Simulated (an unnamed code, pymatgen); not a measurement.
## Diffraction from CoAgS₂ with strain component xx

Space group Pmmm (no. 47), a = 3.3474 Å, b = 3.6940 Å, c = 6.2389 Å.

```csv
site,atom,x,y,z
1a,Ag,0,0,0
1h,Co,1/2,1/2,1/2
2r,S,0,1/2,0.7265
```

The structure is made up (other elements in a known structure type) and was relaxed with DFT (PBE) in that symmetry; it need not be stable.

Simulated with pymatgen: kinematic powder X-ray diffraction, neutral independent atoms without anomalous dispersion, Lorentz-polarisation factor of an unpolarised beam without monochromator; isotropic B of 0.81 Å² (Ag), 1.37 Å² (Co) and 1.47 Å² (S).

Radiation: Cu Kα (mean) X-rays, λ = 1.54184 Å; lines of intensity 2 or more. The frame has x along a, y in the ab plane and z along c*. The series: strain component xx, fractional coordinates held.

Lines within 0.002° are merged and each list is scaled to its strongest, cut at its first lines and, in the strained lists, at 1. Unstrained pattern:

| 2θ (°) | d (Å) | I | hkl |
| --- | --- | --- | --- |
| 14.196 | 6.2389 | 11.1 | 001 |
| 26.630 | 3.3474 | 23.8 | 100 |
| 28.072 | 3.1786 | 100.0 | 011 |
| 28.616 | 3.1194 | 17.0 | 002 |
| 30.302 | 2.9496 | 64.8 | 101 |
| 36.215 | 2.4805 | 17.4 | 110 |
| 37.745 | 2.3833 | 16.2 | 012 |
| 39.079 | 2.3050 | 8.7 | 111 |
| 43.518 | 2.0796 | 2.6 | 003 |
| 46.791 | 1.9415 | 69.2 | 112 |
| 49.340 | 1.8470 | 14.7 | 020 |
| 50.353 | 1.8122 | 10.9 | 013 |
| 51.751 | 1.7665 | 18.1 | 103 |
| 54.854 | 1.6737 | 10.1 | 200 |
| 56.942 | 1.6172 | 4.3 | 120 |
| 58.034 | 1.5893 | 4.1 | 022 |
| 59.006 | 1.5654 | 15.5 | 121 |
| 59.243 | 1.5597 | 7.0 | 004 |
| 62.740 | 1.4809 | 15.2 | 211 |
| 63.031 | 1.4748 | 3.1 | 202 |

Strain -0.005: cell a = 3.3306 Å, b = 3.6940 Å, c = 6.2389 Å, α = 90.00°, β = 90.00°, γ = 90.00°; space group Pmmm.

| 2θ (°) | I | hkl |
| --- | --- | --- |
| 14.196 | 11.1 | 001 |
| 26.767 | 23.5 | 100 |
| 28.072 | 100.0 | 011 |
| 28.616 | 17.0 | 002 |
| 30.423 | 64.1 | 101 |
| 36.318 | 17.3 | 110 |
| 37.745 | 16.2 | 012 |
| 39.177 | 8.6 | 111 |
| 43.518 | 2.6 | 003 |
| 46.875 | 68.8 | 112 |
| 49.340 | 14.7 | 020 |
| 50.353 | 10.9 | 013 |
| 51.829 | 18.0 | 103 |
| 55.153 | 9.9 | 200 |
| 57.015 | 4.3 | 120 |
| 58.034 | 4.1 | 022 |
| 59.077 | 15.4 | 121 |
| 59.243 | 7.0 | 004 |
| 63.016 | 15.0 | 211 |
| 63.305 | 3.0 | 202 |

Strain -0.01: cell a = 3.3139 Å, b = 3.6940 Å, c = 6.2389 Å, α = 90.00°, β = 90.00°, γ = 90.00°; space group Pmmm.

| 2θ (°) | I | hkl |
| --- | --- | --- |
| 14.196 | 11.1 | 001 |
| 26.904 | 23.1 | 100 |
| 28.072 | 100.0 | 011 |
| 28.616 | 17.0 | 002 |
| 30.546 | 63.4 | 101 |
| 36.423 | 17.1 | 110 |
| 37.745 | 16.2 | 012 |
| 39.275 | 8.5 | 111 |
| 43.518 | 2.6 | 003 |
| 46.960 | 68.3 | 112 |
| 49.340 | 14.7 | 020 |
| 50.353 | 10.9 | 013 |
| 51.908 | 17.9 | 103 |
| 55.455 | 9.7 | 200 |
| 57.089 | 4.3 | 120 |
| 58.034 | 4.1 | 022 |
| 59.150 | 15.4 | 121 |
| 59.243 | 7.0 | 004 |
| 63.294 | 14.8 | 211 |
| 63.583 | 3.0 | 202 |

Strain -0.02: cell a = 3.2804 Å, b = 3.6940 Å, c = 6.2389 Å, α = 90.00°, β = 90.00°, γ = 90.00°; space group Pmmm.

```
2θ (°)      I  hkl
14.196   11.1  001
27.184   22.5  100
28.072  100.0  011
28.616   17.0  002
30.795   62.0  101
36.637   16.9  110
37.745   16.2  012
39.475    8.4  111
43.518    2.6  003
47.134   67.5  112
49.340   14.7  020
50.353   10.9  013
52.070   17.7  103
56.071    9.3  200
57.240    4.2  120
58.034    4.1  022
59.243    7.0  004
59.298   15.2  121
63.863   14.3  211
64.150    2.9  202
```

At strain -0.02, 011 at 28.072° hardly moves; 112 at 46.791° moves to 47.134°; 101 at 30.302° moves to 30.795°; 100 at 26.630° moves to 27.184°. The space group is kept, so lines move without splitting. A line shifts by Δ(2θ) = −2 tan θ Δd/d, more at high angle for equal Δd/d.

Wall times in the study that this comes from, which may hold more runs than are used here (CoAgS2), all on 4 threads of AMD EPYC 9B45 (Zen 5), shared host:

| program | run | level | atoms | k-mesh | cutoff | runs | wall time |
| --- | --- | --- | --- | --- | --- | --- | --- |
| pymatgen | X-ray powder pattern | – | – | – | – | 4 | 0.81 to 0.83 s each |
| unnamed code | cell relaxation | PBE, spin-polarised | 4 | 8×7×5 | 420 eV | 1 | 9.3 s |

[Logs are printed without paths, hosts, clocks, repeated set-up lines and the standing remarks that a program may print on its own settings, such as how far it seeks lower states.]

[A formula made up here can match a known compound.]
